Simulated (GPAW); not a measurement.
# Screening of a field by 1T-TiSe2 monolayer

How does 1T-TiSe2 monolayer screen a perpendicular field?

Method: GPAW, PAW setups; layer in a repeated cell with vacuum, relaxation of atoms and in-plane cell, in the first sound run; inputs show where later runs differ, in GPAW 26.7.0.

Report form: the programs' logs are mostly left out.

## (1) Starting point

The cell holds 3 atoms: 2 Se and 1 Ti. Its edges and angles: a = 3.540 Å, b = 3.540 Å, c = 19.405 Å, α = 90.0°, β = 90.0°, γ = 120.0°. Vacuum lies along c.

## (2) Relaxation

The atoms are relaxed first, since the surface dipole, and with it the work function, follows the positions of the outer layers.

Contents of run.py:

```python
import json
import numpy as np
from ase import Atoms
from ase.filters import FrechetCellFilter
from ase.optimize import BFGS
from gpaw import GPAW, PW

slab = Atoms(
    ['Se', 'Ti', 'Se'],
    positions=[
        [1.77000, 1.02191, 8.00000],
        [0.00000, 0.00000, 9.70247],
        [-0.00000, 2.04382, 11.40494]],
    cell=[[3.54, 0.0, 0.0], [-1.77, 3.06573, 0.0], [0.0, 0.0, 19.4049]],
    pbc=[True, True, True])

slab.calc = GPAW(mode=PW(600), xc='PBE', kpts={'size': (9, 9, 1), 'gamma': True},
                 occupations={'name': 'fermi-dirac', 'width': 0.05}, nbands='160%',
                 convergence={'density': 1e-05}, maxiter=200,
                 symmetry={'tolerance': 1e-3}, txt='slab.txt')
result = {}
# The in-plane cell is free; stress needs a cell that repeats along all three vectors
path = []
opt = BFGS(FrechetCellFilter(slab, mask=[1, 1, 0, 0, 0, 1]), maxstep=0.2)
opt.attach(lambda: path.append((slab.get_potential_energy(), slab.positions.tolist(), slab.get_forces().tolist())))
result['relaxed'] = bool(opt.run(fmax=0.02, steps=45))
result['path'] = path
result['cell'] = slab.cell.tolist()
print('in-plane lattice', slab.cell.cellpar().round(4)[[0, 1, 5]])
energy = slab.get_potential_energy()
fermi = slab.calc.get_fermi_level()
v = slab.calc.get_electrostatic_potential().mean((0, 1)) - fermi
n = slab.calc.get_pseudo_density().mean((0, 1))
L = slab.cell[2, 2]
z = np.arange(len(v)) * L / len(v)
low, high = slab.positions[:, 2].min(), slab.positions[:, 2].max()
below, above = np.interp([low - 5.8, high + 5.8], z, v)
slopes = [np.interp(x, z, np.gradient(v, z)) for x in (low - 5.8, high + 5.8)]
eps = np.array([[slab.calc.get_eigenvalues(k, s) for k in range(len(slab.calc.get_ibz_k_points()))]
                for s in range(slab.calc.get_number_of_spins())]) - fermi
top, bottom = eps[eps < 0].max(), eps[eps > 0].min()
dipole = slab.get_dipole_moment()[2]
print(f'energy {energy:.4f} eV, Fermi level {fermi:.4f} eV, dipole {dipole:.5f} e A')
print(f'potential 5.8 A off the faces, from the Fermi level: lower {below:.4f} eV, upper {above:.4f} eV')
print(f'slope of the potential there: lower {slopes[0]:.5f}, upper {slopes[1]:.5f} eV/A')
print(f'nearest levels on the mesh: {top:.4f} and {bottom:.4f} eV')
print('magnetic moment', round(slab.get_magnetic_moment(), 3))
result.update(energy=energy, fermi=fermi, dipole=dipole, below=below, above=above, slopes=slopes, edges=[top, bottom],
              z=z.tolist(), v=v.tolist(), n=n.tolist(), positions=slab.positions.tolist(),
              forces=slab.get_forces(apply_constraint=False).tolist(), moments=slab.get_magnetic_moments().tolist())
json.dump(result, open('result.json', 'w'))
```

The run is started by

```
$ OMP_NUM_THREADS=1 OPENBLAS_NUM_THREADS=1 python run.py
```

Wall time 2.7 min (1 thread of Arm Neoverse V2, shared host); peak memory 0.32 GiB.

Numbers from this step:

```
dipole along the normal                    : 5.66e-4 e·Å
levels nearest the Fermi level on the mesh : -0.1807, 0.03673 eV from the Fermi level
```

Electrostatic potential energy of an electron (without an applied field's), less the Fermi level, planar mean against z:

z (Å), electrostatic potential energy of an electron (without an applied field's), less the Fermi level, planar mean (eV) and a bar from the least value:
```
        0        5.4 ##############################
        1        5.4 ##############################
        2        5.4 ##############################
        3        5.4 ##############################
        4        5.4 ##############################
        5        5.4 ##############################
        6        5.3 ##############################
        7        3.9 ############################
        8      -14.9 
        9       -4.6 ###############
       10      -10.0 #######
       11      -13.1 ###
       12        0.4 #######################
       13        5.1 ##############################
       14        5.4 ##############################
       15        5.4 ##############################
       16        5.4 ##############################
       17        5.4 ##############################
       18        5.4 ##############################
       19        5.4 ##############################
```

Table of pseudo valence density, planar mean by z:

```csv
z (Å),"pseudo valence density, planar mean (e/Å³)"
4.5,4.2e-5
5.0,1.8e-4
5.5,8.2e-4
6.0,0.00372
6.5,0.0172
7.0,0.0763
7.5,0.256
8.0,0.253
8.5,0.389
9.0,0.388
9.5,0.961
10.0,0.810
10.5,0.379
11.0,0.337
11.5,0.293
12.0,0.213
12.5,0.0572
13.0,0.0125
13.5,0.00273
14.0,6.1e-4
14.5,1.4e-4
15.0,3.2e-5
```

The relaxation lowered the energy of the cell by 0.220 eV (energies extrapolated to zero smearing; the optimiser's log prints free energies). The largest force left on a free atom is 0.0027 eV/Å.

## (3) Plane waves, PBE

With the geometry fixed, the planar mean of the potential gives the vacuum level on each side.

This step: GPAW, PAW setups; slab in vacuum (GPAW 26.7.0).

The cell differs from the one that the last finished run ended in (c 19.405 → 19.103 Å).

run.py, as its differences from that of step 2:

```diff
@@ -3,4 +3,2 @@
 from ase import Atoms
-from ase.filters import FrechetCellFilter
-from ase.optimize import BFGS
 from gpaw import GPAW, PW
@@ -10,21 +8,14 @@
     positions=[
-        [1.77000, 1.02191, 8.00000],
-        [0.00000, 0.00000, 9.70247],
-        [-0.00000, 2.04382, 11.40494]],
-    cell=[[3.54, 0.0, 0.0], [-1.77, 3.06573, 0.0], [0.0, 0.0, 19.4049]],
-    pbc=[True, True, True])
+        [1.76850, 1.02105, 8.00000],
+        [0.00000, -0.00000, 9.55168],
+        [-0.00000, 2.04209, 11.10336]],
+    cell=[[3.53701, -0.0, 0.0], [-1.7685, 3.06314, 0.0], [0.0, 0.0, 19.1034]],
+    pbc=[True, True, False])
 
-slab.calc = GPAW(mode=PW(600), xc='PBE', kpts={'size': (9, 9, 1), 'gamma': True},
+slab.calc = GPAW(mode=PW(400), xc='PBE', kpts={'size': (9, 9, 1), 'gamma': True},
                  occupations={'name': 'fermi-dirac', 'width': 0.05}, nbands='160%',
                  convergence={'density': 1e-05}, maxiter=200,
+                 poissonsolver={'dipolelayer': 'xy'},
                  symmetry={'tolerance': 1e-3}, txt='slab.txt')
 result = {}
-# The in-plane cell is free; stress needs a cell that repeats along all three vectors
-path = []
-opt = BFGS(FrechetCellFilter(slab, mask=[1, 1, 0, 0, 0, 1]), maxstep=0.2)
-opt.attach(lambda: path.append((slab.get_potential_energy(), slab.positions.tolist(), slab.get_forces().tolist())))
-result['relaxed'] = bool(opt.run(fmax=0.02, steps=45))
-result['path'] = path
-result['cell'] = slab.cell.tolist()
-print('in-plane lattice', slab.cell.cellpar().round(4)[[0, 1, 5]])
 energy = slab.get_potential_energy()
```

The job ended after 18 s (1 thread; peak memory 0.19 GiB).

Numbers from this step:

```yaml
dipole_along_the_normal: -2.76e-4 e·Å
levels_nearest_the_fermi_level_on_the_mesh: -0.1819, 0.03688 eV from the Fermi level
upper_work_function: 5.383 eV
lower_work_function: 5.376 eV
```

The electrostatic potential energy of an electron (without an applied field's), less the Fermi level, planar mean by z:

| z (Å) | electrostatic potential energy of an electron (without an applied field's), less the Fermi level, planar mean (eV) |
| --- | --- |
| 0 | 5.38 |
| 1 | 5.38 |
| 2 | 5.38 |
| 3 | 5.38 |
| 4 | 5.38 |
| 5 | 5.37 |
| 6 | 5.26 |
| 7 | 3.03 |
| 8 | -16.9 |
| 9 | -5.91 |
| 10 | -7.41 |
| 11 | -16.3 |
| 12 | 2.18 |
| 13 | 5.23 |
| 14 | 5.37 |
| 15 | 5.38 |
| 16 | 5.38 |
| 17 | 5.38 |
| 18 | 5.38 |

The pseudo valence density, planar mean oscillates, so the rows of the table below give means over windows of 1 Å about each position, cut where the curve ends. Its maxima inside the range that stand out by 2 % of the span (Å: e/Å³): 7.6: 0.341, 8.5: 0.400, 9.6: 1.14, 10.6: 0.400, 11.5: 0.341. Its minima: 8.1: 0.215, 8.7: 0.371, 10.4: 0.371, 11.0: 0.215.

Table of pseudo valence density, planar mean by z; means over each step:

| z (Å) | pseudo valence density, planar mean (e/Å³) |
| --- | --- |
| 4 | 2.2e-5 |
| 5 | 4.2e-4 |
| 6 | 0.00892 |
| 7 | 0.138 |
| 8 | 0.301 |
| 9 | 0.605 |
| 10 | 0.673 |
| 11 | 0.308 |
| 12 | 0.168 |
| 13 | 0.0119 |
| 14 | 5.9e-4 |
| 15 | 3.0e-5 |

The potential is flat to 7.1e-5 eV/Å where it is read, so the vacuum is wide enough.

## (4) Field on

A uniform field along the normal polarises the slab; the atoms stay fixed, so this is the electronic response alone.

run.py, as its differences from that of step 3:

```diff
@@ -4,2 +4,3 @@
 from gpaw import GPAW, PW
+from gpaw.external import ConstantElectricField
 
@@ -18,2 +19,3 @@
                  poissonsolver={'dipolelayer': 'xy'},
+                 external=ConstantElectricField(-0.2, [0, 0, 1]),
                  symmetry={'tolerance': 1e-3}, txt='slab.txt')
```

Run time: 62 s. Hardware: 1 thread; peak memory 0.25 GiB.

This step gave:

```yaml
dipole_along_the_normal: -0.06369 e·Å
levels_nearest_the_fermi_level_on_the_mesh: -0.1820, 0.03689 eV from the Fermi level
potential_below_the_slab_the_applied_field_s_own_ramp_left_out: 4.850 eV from the Fermi level
potential_above_the_slab_the_applied_field_s_own_ramp_left_out: 5.914 eV from the Fermi level
```

The electrostatic potential energy of an electron (without an applied field's), less the Fermi level, planar mean by z:

```
z (Å)  electrostatic potential energy of an electron (without an applied field's), less the Fermi level, planar mean (eV)
  0.0                                                                                                                5.38
  0.5                                                                                                                4.85
  1.0                                                                                                                4.85
  1.5                                                                                                                4.85
  2.0                                                                                                                4.85
  2.5                                                                                                                4.85
  3.0                                                                                                                4.85
  3.5                                                                                                                4.85
  4.0                                                                                                                4.85
  4.5                                                                                                                4.85
  5.0                                                                                                                4.84
  5.5                                                                                                                4.83
  6.0                                                                                                                4.74
  6.5                                                                                                                4.36
  7.0                                                                                                                2.57
  7.5                                                                                                               -4.91
  8.0                                                                                                               -17.2
  8.5                                                                                                               -7.25
  9.0                                                                                                               -6.01
  9.5                                                                                                               -13.1
 10.0                                                                                                               -7.32
 10.5                                                                                                               -5.30
 11.0                                                                                                               -16.0
 11.5                                                                                                               -7.07
 12.0                                                                                                                2.63
 12.5                                                                                                                5.17
 13.0                                                                                                                5.74
 13.5                                                                                                                5.87
 14.0                                                                                                                5.90
 14.5                                                                                                                5.91
 15.0                                                                                                                5.91
 15.5                                                                                                                5.91
 16.0                                                                                                                5.91
 16.5                                                                                                                5.91
 17.0                                                                                                                5.91
 17.5                                                                                                                5.91
 18.0                                                                                                                5.91
 18.5                                                                                                                5.91
```

The dipole is now -0.0637 e Å, against -2.8e-4 in the run without a field.

## (5) In a field

run.py, as its differences from that of step 4:

```diff
@@ -19,3 +19,3 @@
                  poissonsolver={'dipolelayer': 'xy'},
-                 external=ConstantElectricField(-0.2, [0, 0, 1]),
+                 external=ConstantElectricField(-0.1, [0, 0, 1]),
                  symmetry={'tolerance': 1e-3}, txt='slab.txt')
```

Elapsed: 59 s, on 1 thread; peak memory 0.25 GiB.

This step gave:

- dipole along the normal: -0.03184 e·Å
- levels nearest the Fermi level on the mesh: -0.1819, 0.03688 eV from the Fermi level
- potential below the slab, the applied field's own ramp left out: 5.114 eV from the Fermi level
- potential above the slab, the applied field's own ramp left out: 5.646 eV from the Fermi level

Table of electrostatic potential energy of an electron (without an applied field's), less the Fermi level, planar mean by z:

```csv
z (Å),"electrostatic potential energy of an electron (without an applied field's), less the Fermi level, planar mean (eV)"
0.0,5.38
0.5,5.11
1.0,5.11
1.5,5.11
2.0,5.11
2.5,5.11
3.0,5.11
3.5,5.11
4.0,5.11
4.5,5.11
5.0,5.11
5.5,5.09
6.0,5.00
6.5,4.61
7.0,2.80
7.5,-4.71
8.0,-17.1
8.5,-7.14
9.0,-5.96
9.5,-13.1
10.0,-7.36
10.5,-5.39
11.0,-16.2
11.5,-7.26
12.0,2.41
12.5,4.92
13.0,5.48
13.5,5.61
14.0,5.64
14.5,5.64
15.0,5.65
15.5,5.65
16.0,5.65
16.5,5.65
17.0,5.65
17.5,5.65
18.0,5.65
18.5,5.65
```

The dipole is now -0.0318 e Å, against -2.8e-4 in the run without a field.

## (6) In a field

run.py, as its differences from that of step 5:

```diff
@@ -19,3 +19,3 @@
                  poissonsolver={'dipolelayer': 'xy'},
-                 external=ConstantElectricField(-0.1, [0, 0, 1]),
+                 external=ConstantElectricField(-0.05, [0, 0, 1]),
                  symmetry={'tolerance': 1e-3}, txt='slab.txt')
```

Run time: 59 s. Hardware: 1 thread; peak memory 0.25 GiB.

The electrostatic potential energy of an electron (without an applied field's), less the Fermi level, planar mean by z:

```csv
z (Å),"electrostatic potential energy of an electron (without an applied field's), less the Fermi level, planar mean (eV)"
0.0,5.38
0.5,5.25
1.0,5.25
1.5,5.25
2.0,5.25
2.5,5.25
3.0,5.25
3.5,5.25
4.0,5.25
4.5,5.25
5.0,5.24
5.5,5.22
6.0,5.13
6.5,4.73
7.0,2.92
7.5,-4.62
8.0,-17.0
8.5,-7.09
9.0,-5.93
9.5,-13.1
10.0,-7.39
10.5,-5.44
11.0,-16.2
11.5,-7.35
12.0,2.29
12.5,4.79
13.0,5.35
13.5,5.48
14.0,5.50
14.5,5.51
15.0,5.51
15.5,5.51
16.0,5.51
16.5,5.51
17.0,5.51
17.5,5.51
18.0,5.51
18.5,5.51
```

## (7) In a field

run.py, as its differences from that of step 6:

```diff
@@ -19,3 +19,3 @@
                  poissonsolver={'dipolelayer': 'xy'},
-                 external=ConstantElectricField(-0.05, [0, 0, 1]),
+                 external=ConstantElectricField(0.05, [0, 0, 1]),
                  symmetry={'tolerance': 1e-3}, txt='slab.txt')
```

It took 59 s on 1 thread; peak memory 0.25 GiB.

Electrostatic potential energy of an electron (without an applied field's), less the Fermi level, planar mean against z:

```csv
z (Å),"electrostatic potential energy of an electron (without an applied field's), less the Fermi level, planar mean (eV)"
0.0,5.38
0.5,5.51
1.0,5.51
1.5,5.51
2.0,5.51
2.5,5.51
3.0,5.51
3.5,5.51
4.0,5.51
4.5,5.51
5.0,5.51
5.5,5.49
6.0,5.39
6.5,4.99
7.0,3.15
7.5,-4.42
8.0,-16.9
8.5,-6.99
9.0,-5.88
9.5,-13.1
10.0,-7.43
10.5,-5.53
11.0,-16.4
11.5,-7.54
12.0,2.07
12.5,4.54
13.0,5.09
13.5,5.21
14.0,5.24
14.5,5.24
15.0,5.25
15.5,5.25
16.0,5.25
16.5,5.25
17.0,5.25
17.5,5.25
18.0,5.25
18.5,5.25
```

## (8) In a field

run.py, as its differences from that of step 7:

```diff
@@ -19,3 +19,3 @@
                  poissonsolver={'dipolelayer': 'xy'},
-                 external=ConstantElectricField(0.05, [0, 0, 1]),
+                 external=ConstantElectricField(0.1, [0, 0, 1]),
                  symmetry={'tolerance': 1e-3}, txt='slab.txt')
```

The job ended after 59 s (1 thread; peak memory 0.25 GiB).

The dipole is now 0.0318 e Å, against -2.8e-4 in the run without a field.

## (9) Field on

run.py, as its differences from that of step 8:

```diff
@@ -19,3 +19,3 @@
                  poissonsolver={'dipolelayer': 'xy'},
-                 external=ConstantElectricField(0.1, [0, 0, 1]),
+                 external=ConstantElectricField(0.2, [0, 0, 1]),
                  symmetry={'tolerance': 1e-3}, txt='slab.txt')
```

Elapsed: 62 s, on 1 thread; peak memory 0.25 GiB.

The dipole is now 0.0637 e Å, against -2.8e-4 in the run without a field.

## (10) In a field

run.py, as its differences from that of step 9:

```diff
@@ -19,3 +19,3 @@
                  poissonsolver={'dipolelayer': 'xy'},
-                 external=ConstantElectricField(0.2, [0, 0, 1]),
+                 external=ConstantElectricField(0.3, [0, 0, 1]),
                  symmetry={'tolerance': 1e-3}, txt='slab.txt')
```

It took 62 s on 1 thread; peak memory 0.26 GiB.

The dipole is now 0.0956 e Å, against -2.8e-4 in the run without a field.

## (11) The series

The members are put on one axis.

This step: induced dipole against applied field (GPAW 26.7.0).

The dipole along the normal by field:

| field (V/Å) | dipole along the normal (e·Å) |
| --- | --- |
| -0.200 | -0.0637 |
| -0.100 | -0.0318 |
| -0.050 | -0.0159 |
| 0.000 | -2.8e-4 |
| 0.050 | 0.0159 |
| 0.100 | 0.0318 |
| 0.200 | 0.0637 |
| 0.300 | 0.0956 |

## (12) Outcome

| Quantity | Value |
| --- | --- |
| work function, upper and lower face | 5.383 and 5.376 eV |
| dipole along the normal | -2.8e-4 e Å, near the numerical noise |
| induced dipole per field | 0.318 e Å per V/Å |
| out-of-plane polarisability per area, α/(ε0 A) | 5.32 Å |

What this shows: The field induces 0.318 e Å per V/Å, a polarisable thickness α/(ε0 A) of 5.32 Å beside 3.10 Å between the outermost nuclei. A perfect conductor would give the distance between its two image planes; a dielectric of thickness t gives t(1 - 1/ε). The induced dipole is linear in the field over this range. The small printed dipole stands for a step of 4.6 meV from the lower to the upper face, and the probes find 7.1 meV; values this small are near the numerical noise of both. The runs had no spin polarisation, so a magnetic state, which thin layers of d-metal atoms can have, wasn't tested. The layer's cell and atoms come from the relaxation; spin-orbit coupling and temperature are left out.

[Logs are printed without paths, hosts, clocks, repeated set-up lines and the standing remarks that a program may print on its own settings, such as how far it seeks lower states.]

[Hosts, paths, dates, database ids (printed as entryN), source tags and the programs' standing remarks are cut or masked in the printed files.]
